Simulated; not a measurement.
# The 1T-IrO2 bilayer (AA) under a gate, part 2 of 4

Wanted: Fermi level and gate voltage of the 1T-IrO2 bilayer (AA) as it is charged.

Plane-wave DFT, PBEsol-D3(BJ), built-in PAW.

So far. Step 2 (Relaxation): The lattice constant a goes from 2.810 to 3.107 Å.

**3. Gated layer, added electrons 0, start network**

The slab is cut off from its images along the normal. A charged sheet stands for each gate, the layer takes the opposite charge, and a barrier ahead of the sheet keeps electrons from leaking to it. The uncharged case sets the zero; a dense mesh is needed because few carriers fill a small part of the zone.

The cell differs from the one that the last finished run ended in (c 45.422 → 43.101 Å).

The input, input.yaml:

```yaml
crystal:
  lattice:
    - [3.1065633505, 0.0, 0.0]
    - [-1.5532816753, 2.69036278, 0.0]
    - [0.0, 0.0, 43.1008236766]
  atoms:
    - { symbol: O, position: [0.6666666667, 0.3333333333, 0.4315462772] }
    - { symbol: Ir, position: [0.0, 0.0, 0.4521922627] }
    - { symbol: O, position: [0.3333333333, 0.6666666667, 0.4726596281] }
    - { symbol: O, position: [0.6666666667, 0.3333333333, 0.5273403719] }
    - { symbol: Ir, position: [0.0, 0.0, 0.5478077373] }
    - { symbol: O, position: [0.3333333333, 0.6666666667, 0.5684537228] }
  periodic: [true, true, false]
  symmetry: { detect: true }
kpoints:
  mp_grid: { grid: [42, 42, 1] }
  band_path:
    path: [[0, 0, 0], [0.5, 0, 0], [0.33333333, 0.33333333, 0], [0, 0, 0]]
    npoints: 16
hamiltonian:
  xc: pbesol
  dispersion: d3bj
scf:
  occupations: { method: fermi_dirac, width: 0.05 }
  convergence: { dr2_threshold: 1.0e-10 }
output:
  forces: true
  eigenvalues: true
  dos: { projected: true, e_range: [-3, 3], de: 0.01 }
  write_potential: true
  write_density: true
  volumetric_format: npy
  elf: true
external_charges:
  - { charge: 0, barrier: 10, axis: 3, height: 27.001, sigma: 0.25 }
```

Started as:

```
$ dft run input.yaml --threads 4 --pin off --max-ram 12288MiB --backend cpu --events-out ev --progress --plain --runs-dir out
```

Numbers of over 12 decimals in the logs are rounded to 6 here.

Output:

```text
[...]
Crystal: 6 atoms, lattice volume = 360.227 Å³
Basis set: ecut = 420 eV, 7009 PW (Γ), exchange–correlation on 48×48×600 points (8 copies of the dense FFT grid, shifted against one another)
Bands: 35, of which v1, the nominal top of the filled ones, is band 29 counted from 1 (28 counted from 0)
Symmetry: 6 space group operations
k-points: 169 of 1764 (time reversal used)
[...]
SCF iter   1: F=—  HF=-25835.662231 eV  |F-HF|=—  |Δ(HF+E_count)|=         —  Δρ=8.68e-3  dr2=2.39e-1  ethr=1.77e-3  ⟨swp⟩=15.6  Hψ=50642  notcnv=0  defer=137
[...]
SCF iter  11: F=-25835.615395 eV  HF=-25835.615395 eV  |F-HF|=3.64e-11  |Δ(HF+E_count)|=   7.59e-9  Δρ=6.37e-8  dr2=1.10e-11  ethr=1.00e-12  ⟨swp⟩=30.4  Hψ=61287  notcnv=0
SCF 1 converged in 11 iterations: F = -25835.615395 eV  dr2 = 1.10e-11
[...]
NSCF: frozen V_eff on 49 k-points
[...]
SCF converged after 11 iterations
Free energy (F): -25835.615395 eV
[...]
Internal energy: -25835.572625 eV  (E = F + TS)
E sigma→0 (E₀):  -25835.594010 eV
Entropy (-TS):   -0.042770 eV (-7.128 meV/atom)
Fermi energy:    -6.255534 eV
[...]
--- Forces (eV/Å), atoms and charges each counted from 1 ---
  atom   1  O     -0.00000000     0.00000000    -0.01871192
  atom   2  Ir    -0.00000000     0.00000000     0.00042950
  atom   3  O      0.00000000    -0.00000000     0.01662609
  atom   4  O     -0.00000000     0.00000000    -0.01787340
  atom   5  Ir     0.00000000    -0.00000000    -0.00577782
  atom   6  O      0.00000000    -0.00000000     0.00549800
  external charge   1     0.00000000     0.00000000     0.01980951
  max |Σ_I F_I| component, the external charges' with the atoms': 4.18e-8 eV/Å
--- Band table (eV; the first three rows and the last of 169) ---
  k-point 0: bands = [... 25 lower, -8.3362, -8.2994, -8.2994, -5.7800, -5.7455, -1.7631, -1.7631, -1.6572, ... 2 higher]
  k-point 1: bands = [... 25 lower, -8.2926, -8.2566, -8.2406, -5.7761, -5.7411, -1.7949, -1.7713, -1.6932, ... 2 higher]
  k-point 2: bands = [... 25 lower, -8.1857, -8.1470, -8.1046, -5.7661, -5.7290, -1.8839, -1.7954, -1.7943, ... 2 higher]
  k-point 168: bands = [... 25 lower, -7.9842, -6.3190, -6.3190, -6.2910, -6.2910, -3.2828, -3.2828, -3.1125, ... 2 higher]
```

Elapsed: 99 s, on 4 threads of Arm Neoverse V1, shared host; peak memory 1.7 GiB.

This step gave:

- energy at zero smearing: -25835.5940 eV
- potential beyond the upper barrier and gate, less the barrier, from the Fermi level: 6.232 eV

Running mean over a fixed 2.7 Å (it still follows the layers) of the planar mean; beyond a gate it holds the 10 eV model barrier. Electron's electrostatic potential energy less the Fermi level against z:

| z (Å) | electron's electrostatic potential energy less the Fermi level (eV) |
| --- | --- |
| 4 | 6.28 |
| 5 | 6.28 |
| 6 | 6.28 |
| 7 | 6.28 |
| 8 | 6.28 |
| 9 | 6.28 |
| 10 | 6.28 |
| 11 | 6.28 |
| 12 | 6.28 |
| 13 | 6.28 |
| 14 | 6.28 |
| 15 | 6.28 |
| 16 | 6.25 |
| 17 | 5.05 |
| 18 | -1.99 |
| 19 | -10.1 |
| 20 | -9.98 |
| 21 | -2.58 |
| 22 | -2.00 |
| 23 | -9.39 |
| 24 | -10.6 |
| 25 | -2.93 |
| 26 | 5.97 |
| 27 | 11.2 |
| 28 | 14.9 |
| 29 | 16.2 |
| 30 | 16.2 |
| 31 | 16.2 |
| 32 | 16.2 |
| 33 | 16.2 |
| 34 | 16.2 |
| 35 | 16.2 |
| 36 | 16.2 |
| 37 | 16.2 |
| 38 | 16.2 |
| 39 | 16.2 |

The density of states has structure finer than the step of the table below, so its rows give means over 0.2 eV, whole bins alone (the curve runs from -3 to 1.99 eV). Peaks (eV: height): -2.91: 9.54, -2.74: 8.30, -1.03: 13.4, -0.71: 7.85, -0.56: 7.71, 0.07: 7.90, 0.56: 8.48.

Density of states against energy, zero at the Fermi level; means over each step:

energy (eV), density of states (states/eV a cell) and a bar:
```
     -2.8        5.9 ##################
     -2.6        1.8 ######
     -2.4        0.0 
     -2.2        0.0 
     -2.0        0.7 ##
     -1.8        1.5 #####
     -1.6        3.0 #########
     -1.4        4.4 ##############
     -1.2        5.1 ################
     -1.0        9.7 ##############################
     -0.8        7.1 ######################
     -0.6        6.5 ####################
     -0.4        5.1 ################
     -0.2        4.5 ##############
      0.0        5.6 #################
      0.2        3.2 ##########
      0.4        2.1 #######
      0.6        1.6 #####
      0.8        0.0
```

Projected DOS per atom over height of the atomic layer and energy from the Fermi level. Layers: O Ir O O Ir O from below.

Ten even steps from '_' (0.00 states/eV) to '@' (3.59 states/eV), each cell a mean:
```
____________
____________
____________
____________
____________
____________
__::____::__
__..____..__
..==....==..
..==....==..
..==....==..
..**....**..
..%%....%%..
__@@____@@__
__++____++__
__==____==__
__::____::__
____________
____________
____________
::__::::__::
--__----__--
```
Columns: height of the atomic layer (Å) from 18.6 to 24.5 (not evenly spaced); rows upwards: energy from the Fermi level (eV) from -2.98 to 1.97.

The electronic bands at the labelled points (eV, zero at the Fermi level):

| point | band 25 | band 26 | band 27 | band 28 | band 29 | band 30 | band 31 | band 32 |
| --- | --- | --- | --- | --- | --- | --- | --- | --- |
| Γ | -2.08 | -2.08 | -2.04 | -2.04 | 0.48 | 0.51 | 4.49 | 4.49 |
| halfway | -0.99 | -0.82 | -0.80 | -0.77 | 0.18 | 0.25 | 2.80 | 3.02 |
| M | -1.44 | -1.34 | -1.10 | -1.08 | -0.63 | -0.58 | 2.79 | 2.84 |
| halfway | -1.69 | -1.52 | -0.72 | -0.66 | -0.08 | -0.07 | 2.81 | 2.87 |
| K | -2.00 | -1.73 | -0.06 | -0.06 | -0.04 | -0.04 | 2.97 | 2.97 |
| halfway | -1.14 | -1.11 | -0.28 | -0.18 | -0.12 | -0.06 | 2.77 | 3.07 |
| Γ | -2.08 | -2.08 | -2.04 | -2.04 | 0.48 | 0.51 | 4.49 | 4.49 |

Valence density in the ca plane at fractional y = 0.000, with atoms of Ir within 0.2 Å of it. It is the smooth field of the valence electrons, not physical close to the nuclei.

Ten steps, logarithmic in the rise over the least value, from '0' (0.0 e/Å³) to '9' (8.9 e/Å³), each cell a mean:
```
00000000000000000001369997421012589986310000
00000000000000000001246775321012367764210000
00000000000000000001234444321012344443210000
00000000000000000002333333321112333333310000
00000000000000000001333333321012333333210000
00000000000000000001235654321012346653210000
00000000000000000001358987421012479975210000
00000000000000000001369998521012589996310000
```
Columns run along c (16.0 Å, from fractional 0.26 to 0.63 of the cell), rows up along a (3.1 Å). Atoms in or near the plane, at fractional coordinates: Ir at (0.45, 0.00), Ir at (0.55, 0.00).

Electrostatic potential energy in the ca plane at fractional y = 0.000, with atoms of Ir within 0.2 Å of it. With pseudopotentials it is smooth inside the atoms' cores, unlike the true potential.

Ten even steps from '0' (-69 eV) to '9' (0 eV), each cell a mean:
```
99999999999999999999850002799999710015899999
99999999999999999999974236899999852247999999
99999999999999999999988778999999987789999999
99999999999999999999999999999999999999999999
99999999999999999999998888999999988889999999
99999999999999999999986557899999875578999999
99999999999999999999862014899999730026999999
99999999999999999999840002799999610005899999
```
Columns run along c (16.0 Å, from fractional 0.26 to 0.63 of the cell; values clipped at the 3rd and 97th percentile), rows up along a (3.1 Å). Atoms in or near the plane, at fractional coordinates: Ir at (0.45, 0.00), Ir at (0.55, 0.00).

ELF in the ca plane at fractional y = 0.000, with atoms of Ir within 0.2 Å of it. It is the smooth field of the valence electrons, not physical close to the nuclei.

Ten even steps from '0' (0.00) to '9' (0.68), each cell a mean:
```
00000000000000000002479898530013598896320000
00000000000000000001236874320002357853210000
00000000000000000013443333431013432234431000
00000000000000000135763125651026642146752100
00000000000000000024653224541025542235642000
00000000000000000012334543320012335533210000
00000000000000000001358996420012479984310000
00000000000000000012489689631013697697420000
```
Columns run along c (16.0 Å, from fractional 0.26 to 0.63 of the cell), rows up along a (3.1 Å). Atoms in or near the plane, at fractional coordinates: Ir at (0.45, 0.00), Ir at (0.55, 0.00).

There is no gap.

**4. Gated layer, added electrons 3×10¹³ per cm², start atoms**

input.yaml, the sections that differ from step 3:

```yaml
total_charge: -0.025073
kpoints:
  mp_grid: { grid: [42, 42, 1] }
output:
  forces: true
  eigenvalues: true
  write_potential: true
  write_density: true
  volumetric_format: npy
external_charges:
  - { charge: 0, barrier: 10, axis: 3, height: 27.001, sigma: 0.25 }
  - { charge: 0.025073, axis: 3, height: 28.501, sigma: 0.33 }
# crystal, hamiltonian, scf: as in step 3
```

Output:

```text
[...]
Crystal: 6 atoms, lattice volume = 360.227 Å³
Basis set: ecut = 420 eV, 7009 PW (Γ), exchange–correlation on 48×48×600 points (8 copies of the dense FFT grid, shifted against one another)
Bands: 36, of which v1, the nominal top of the filled ones, is band 29 counted from 1 (28 counted from 0)
Symmetry: 6 space group operations
k-points: 169 of 1764 (time reversal used)
[...]
SCF iter   1: F=—  HF=-25838.590734 eV  |F-HF|=—  |Δ(HF+E_count)|=         —  Δρ=6.66e-2  dr2=1.30e1  ethr=3.10e-3  ⟨swp⟩=17.5  Hψ=50470  notcnv=0
[...]
SCF iter  13: F=-25835.749441 eV  HF=-25835.749441 eV  |F-HF|=2.91e-11  |Δ(HF+E_count)|=  8.62e-10  Δρ=5.12e-8  dr2=1.55e-11  ethr=1.00e-12  ⟨swp⟩=28.9  Hψ=61283  notcnv=0
SCF 1 converged in 13 iterations: F = -25835.749441 eV  dr2 = 1.55e-11
[...]
SCF converged after 13 iterations
Free energy (F): -25835.749441 eV
[...]
Internal energy: -25835.706580 eV  (E = F + TS)
E sigma→0 (E₀):  -25835.728010 eV
Entropy (-TS):   -0.042861 eV (-7.143 meV/atom)
Fermi energy:    -5.320890 eV
[...]
--- Forces (eV/Å), atoms and charges each counted from 1 ---
  atom   1  O     -0.00000000     0.00000000    -0.01875089
  atom   2  Ir    -0.00000000     0.00000000     0.00042282
  atom   3  O      0.00000000    -0.00000000     0.01696298
  atom   4  O     -0.00000000     0.00000000     0.00608505
  atom   5  Ir    -0.00000000     0.00000000    -0.13928490
  atom   6  O      0.00000000    -0.00000000     0.11813017
  external charge   1     0.00000000     0.00000000     0.02323732
  external charge   2     0.00000000     0.00000000    -0.00680300
  max |Σ_I F_I| component, the external charges' with the atoms': 4.48e-7 eV/Å
--- Band table (eV; the first three rows and the last of 169) ---
  k-point 0: bands = [... 25 lower, -7.4016, -7.3647, -7.3647, -4.8572, -4.8177, -0.8325, -0.8325, -0.7263, ... 3 higher]
  k-point 1: bands = [... 25 lower, -7.3584, -7.3222, -7.3067, -4.8533, -4.8132, -0.8651, -0.8407, -0.7623, ... 3 higher]
  k-point 2: bands = [... 25 lower, -7.2525, -7.2132, -7.1722, -4.8429, -4.8012, -0.9561, -0.8648, -0.8639, ... 3 higher]
  k-point 168: bands = [... 25 lower, -7.0540, -5.3959, -5.3838, -5.3592, -5.3550, -2.3542, -2.3495, -2.1819, ... 3 higher]
```

Run time: 95 s. Hardware: 4 threads; peak memory 1.7 GiB.

This step gave:

| Item | Value |
| --- | --- |
| energy at zero smearing | -25835.7280 eV |
| potential beyond the upper barrier and gate, less the barrier, from the Fermi level | 4.362 eV |

Force by atom:

| atom | x (eV/Å) | y (eV/Å) | z (eV/Å) | size |
| --- | --- | --- | --- | --- |
| O1 | 0.000 | 0.000 | -0.019 | 0.019 |
| Ir2 | 0.000 | 0.000 | 0.000 | 0.000 |
| O3 | 0.000 | 0.000 | 0.017 | 0.017 |
| O4 | 0.000 | 0.000 | 0.006 | 0.006 |
| Ir5 | 0.000 | 0.000 | -0.139 | 0.139 |
| O6 | 0.000 | 0.000 | 0.118 | 0.118 |

Against the uncharged case this takes +1.87 V.

**5. Gated layer, added electrons -3×10¹³ per cm², start atoms**

input.yaml: that of step 4 with these lines changed.

```diff
@@ -14,3 +14,3 @@
   symmetry: { detect: true }
-total_charge: -0.025073
+total_charge: 0.025073
 kpoints:
@@ -31,2 +31,2 @@
   - { charge: 0, barrier: 10, axis: 3, height: 27.001, sigma: 0.25 }
-  - { charge: 0.025073, axis: 3, height: 28.501, sigma: 0.33 }
+  - { charge: -0.025073, axis: 3, height: 28.501, sigma: 0.33 }
```

Output:

```text
[...]
Crystal: 6 atoms, lattice volume = 360.227 Å³
Basis set: ecut = 420 eV, 7009 PW (Γ), exchange–correlation on 48×48×600 points (8 copies of the dense FFT grid, shifted against one another)
Bands: 35, of which v1, the nominal top of the filled ones, is band 29 counted from 1 (28 counted from 0)
Symmetry: 6 space group operations
k-points: 169 of 1764 (time reversal used)
[...]
--- Band table (eV; the first three rows and the last of 169) ---
  k-point 0: bands = [... 25 lower, -9.2767, -9.2400, -9.2400, -6.7134, -6.6747, -2.7000, -2.7000, -2.5940, ... 2 higher]
  k-point 1: bands = [... 25 lower, -9.2326, -9.1969, -9.1802, -6.7096, -6.6704, -2.7314, -2.7082, -2.6299, ... 2 higher]
  k-point 2: bands = [... 25 lower, -9.1249, -9.0866, -9.0427, -6.6995, -6.6586, -2.8191, -2.7323, -2.7303, ... 2 higher]
  k-point 168: bands = [... 25 lower, -8.9202, -7.2601, -7.2510, -7.2328, -7.2256, -4.2221, -4.2179, -4.0511, ... 2 higher]
[key lines of the parts left out:]
SCF converged after 13 iterations
Free energy (F): -25835.436862 eV
Fermi energy:    -7.196065 eV
```

Elapsed: 97 s, on 4 threads; peak memory 1.7 GiB; 6.4 min of CPU time.

Against the uncharged case this takes -1.88 V.

**6. Gated layer, added electrons 8×10¹³ per cm², start atoms**

input.yaml: that of step 5 with these lines changed.

```diff
@@ -14,3 +14,3 @@
   symmetry: { detect: true }
-total_charge: 0.025073
+total_charge: -0.066862
 kpoints:
@@ -31,2 +31,2 @@
   - { charge: 0, barrier: 10, axis: 3, height: 27.001, sigma: 0.25 }
-  - { charge: -0.025073, axis: 3, height: 28.501, sigma: 0.33 }
+  - { charge: 0.066862, axis: 3, height: 28.501, sigma: 0.33 }
```

Output:

```text
[...]
Crystal: 6 atoms, lattice volume = 360.227 Å³
Basis set: ecut = 420 eV, 7009 PW (Γ), exchange–correlation on 48×48×600 points (8 copies of the dense FFT grid, shifted against one another)
Bands: 36, of which v1, the nominal top of the filled ones, is band 29 counted from 1 (28 counted from 0)
Symmetry: 6 space group operations
k-points: 169 of 1764 (time reversal used)
[...]
--- Band table (eV; the first three rows and the last of 169) ---
  k-point 0: bands = [... 25 lower, -5.8592, -5.8222, -5.8222, -3.3417, -3.2800, 0.7022, 0.7022, 0.7976, ... 3 higher]
  k-point 1: bands = [... 25 lower, -5.8168, -5.7802, -5.7656, -3.3374, -3.2756, 0.6644, 0.6941, 0.7743, ... 3 higher]
  k-point 2: bands = [... 25 lower, -5.7126, -5.6721, -5.6333, -3.3261, -3.2639, 0.5653, 0.6700, 0.6716, ... 3 higher]
  k-point 168: bands = [... 25 lower, -5.5186, -3.8758, -3.8406, -3.8188, -3.8105, -0.8231, -0.8097, -0.6460, ... 3 higher]
[key lines of the parts left out:]
SCF converged after 13 iterations
Free energy (F): -25835.874868 eV
Fermi energy:    -3.778464 eV
```

Run time: 94 s. Hardware: 4 threads; peak memory 1.7 GiB.

Against the uncharged case this takes +4.95 V.

**7. Gated layer, added electrons -8×10¹³ per cm², start atoms**

input.yaml: that of step 6 with these lines changed.

```diff
@@ -14,3 +14,3 @@
   symmetry: { detect: true }
-total_charge: -0.066862
+total_charge: 0.066862
 kpoints:
@@ -31,2 +31,2 @@
   - { charge: 0, barrier: 10, axis: 3, height: 27.001, sigma: 0.25 }
-  - { charge: 0.066862, axis: 3, height: 28.501, sigma: 0.33 }
+  - { charge: -0.066862, axis: 3, height: 28.501, sigma: 0.33 }
```

Output:

```text
[...]
Crystal: 6 atoms, lattice volume = 360.227 Å³
Basis set: ecut = 420 eV, 7009 PW (Γ), exchange–correlation on 48×48×600 points (8 copies of the dense FFT grid, shifted against one another)
Bands: 35, of which v1, the nominal top of the filled ones, is band 29 counted from 1 (28 counted from 0)
Symmetry: 6 space group operations
k-points: 169 of 1764 (time reversal used)
[...]
--- Band table (eV; the first three rows and the last of 169) ---
  k-point 0: bands = [... 25 lower, -10.8555, -10.8190, -10.8190, -8.2875, -8.2284, -4.2738, -4.2738, -4.1664, ... 2 higher]
  k-point 1: bands = [... 25 lower, -10.8107, -10.7753, -10.7576, -8.2835, -8.2243, -4.3047, -4.2819, -4.2021, ... 2 higher]
  k-point 2: bands = [... 25 lower, -10.7016, -10.6640, -10.6174, -8.2732, -8.2133, -4.3915, -4.3060, -4.3014, ... 2 higher]
  k-point 168: bands = [... 25 lower, -10.4911, -8.8402, -8.8236, -8.8139, -8.7870, -5.7993, -5.7889, -5.6272, ... 2 higher]
[key lines of the parts left out:]
SCF converged after 13 iterations
Free energy (F): -25835.039699 eV
Fermi energy:    -8.775011 eV
```

Wall time 1.8 min (4 threads); peak memory 1.7 GiB; 7 min of CPU time.

Against the uncharged case this takes -5.04 V.

**8. Gated layer, added electrons 15×10¹³ per cm²**

input.yaml, the sections that differ from step 7:

```yaml
total_charge: -0.125367
kpoints:
  mp_grid: { grid: [42, 42, 1] }
  band_path:
    path: [[0, 0, 0], [0.5, 0, 0], [0.33333333, 0.33333333, 0], [0, 0, 0]]
    npoints: 16
output:
  forces: true
  eigenvalues: true
  dos: { projected: true, e_range: [-3, 3], de: 0.01 }
  write_potential: true
  write_density: true
  volumetric_format: npy
  elf: true
external_charges:
  - { charge: 0, barrier: 10, axis: 3, height: 27.001, sigma: 0.25 }
  - { charge: 0.125367, axis: 3, height: 28.501, sigma: 0.33 }
# crystal, hamiltonian, scf: as in step 7
```

Output:

```text
[...]
Crystal: 6 atoms, lattice volume = 360.227 Å³
Basis set: ecut = 420 eV, 7009 PW (Γ), exchange–correlation on 48×48×600 points (8 copies of the dense FFT grid, shifted against one another)
Bands: 36, of which v1, the nominal top of the filled ones, is band 29 counted from 1 (28 counted from 0)
Symmetry: 6 space group operations
k-points: 169 of 1764 (time reversal used)
[...]
--- Band table (eV; the first three rows and the last of 169) ---
  k-point 0: bands = [... 25 lower, -3.7413, -3.7040, -3.7040, -1.2664, -1.1643, 2.3311, 2.8073, 2.8073, ... 3 higher]
  k-point 1: bands = [... 25 lower, -3.7000, -3.6628, -3.6493, -1.2617, -1.1600, 2.3383, 2.7818, 2.7991, ... 3 higher]
  k-point 2: bands = [... 25 lower, -3.5985, -3.5558, -3.5199, -1.2493, -1.1486, 2.3480, 2.7264, 2.7751, ... 3 higher]
  k-point 168: bands = [... 25 lower, -3.4098, -1.7911, -1.7220, -1.7020, -1.6899, 1.2757, 1.3034, 1.4634, ... 3 higher]
[key lines of the parts left out:]
SCF converged after 14 iterations
Free energy (F): -25835.847798 eV
Fermi energy:    -1.660569 eV
```

It took 1.8 min on 4 threads; peak memory 1.7 GiB.

Running mean over a fixed 2.7 Å (it still follows the layers) of the planar mean; beyond a gate it holds the 10 eV model barrier. The electron's electrostatic potential energy less the Fermi level by z:

| z (Å) | electron's electrostatic potential energy less the Fermi level (eV) |
| --- | --- |
| 4 | 6.28 |
| 6 | 6.28 |
| 8 | 6.28 |
| 10 | 6.28 |
| 12 | 6.28 |
| 14 | 6.28 |
| 16 | 6.25 |
| 18 | -1.99 |
| 20 | -9.98 |
| 22 | -1.99 |
| 24 | -10.8 |
| 26 | 3.26 |
| 28 | 7.46 |
| 30 | 7.06 |
| 32 | 7.04 |
| 34 | 7.04 |
| 36 | 7.04 |
| 38 | 7.04 |

Against the uncharged case this takes +9.19 V.

(Continued in part 3 of 4.)

[Logs are printed without paths, hosts, clocks, repeated set-up lines and the standing remarks that a program may print on its own settings, such as how far it seeks lower states.]

[Hosts, paths, dates, database ids (printed as entryN), source tags and the programs' standing remarks are cut or masked in the printed files.]

[Maps of the electrostatic potential energy from the program leave out the sawtooth potential of an applied field or a dipole correction, so their vacuum need not be flat; planar profiles and work functions include it.]

[The density of states shown here was stored with 400 of the rows of the run's finer table, so its peaks can read low, often by over a quarter, or be missed, and its means over a window can be off by a tenth or more.]
